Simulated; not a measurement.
Records of electronic-structure calculations.

### Al2O3(0001) slab with H (126 atoms): cheaper and dearer calculations compared

The cell holds 126 atoms: 48 Al, 72 O and 6 H. Its edges and angles: a = 4.759 Å, b = 9.518 Å, c = 41.627 Å, α = 90.0°, β = 90.0°, γ = 120.0°. It derives from Al2O3 (corundum). corundum Al2O3 (cell 4.759, 4.759, 12.99, 90, 90, 120), (0001) slab of 2 repeat layers, 1 x 2 surface cells, 16 A of vacuum; atoms within 3.5 A of the bottom held; 6 H on top sites; displaced by a Gaussian of 0.03 A. Regions: slab, 120 atoms (48 Al and 72 O); H adsorbates, 6 atoms (6 H). Vacuum lies along c.

| Property | Result |
| --- | --- |
| method | Kohn-Sham DFT, PBE+D3(BJ), PAW (set soft_2), plane waves (and 2 further levels or steps) |
| program | unnamed code |
| settings of one run | cutoff 420 eV, 4×2×1 k-mesh, Fermi-Dirac occupations, smearing width 0.025 eV, threads 4, repeats 1×1×1, PAW set soft 2 |
| cost | 8 runs, 63 min in all on 4 threads of Arm Neoverse N1, shared host (the runs of this entry) |
| notes | The program’s warnings: slots ram shed and xc potential rough in thin density. 5 levels are partly filled, by over 2 % (on the run’s k-points): no clear gap opens at this level. Levels of broken or missing bonds inside a gap of the host would look the same. The geometry was built by rule, was displaced at random and isn’t relaxed at this level: its force components are 1.4 eV/Å r.m.s. Beside vacuum, support functions can miss their usual error bounds without a warning. |
| free energy per atom | -531.1486 eV/atom |
| r.m.s. force component | 1.426 eV/Å |
| wall time of the 6 DFT runs | 63 min |

No finished run tests a higher cutoff or a denser k-mesh on its own, so convergence there is open, and in a cell without a clear gap sampling can be the largest error. Of the numerical variants, support functions medium (0.35 %) and cutoff 350 eV (0.86 %) stay within 1 % of the reference; Γ point alone (14 %) and cutoff 200 eV (33 %) lie over 1 %. The change to functional PBEsol+D3(BJ) moves the forces by 51 meV/Å r.m.s. (3.6 %).

[Hosts, paths, dates, database ids (printed as entryN), source tags and the programs' standing remarks are cut or masked in the printed files.]
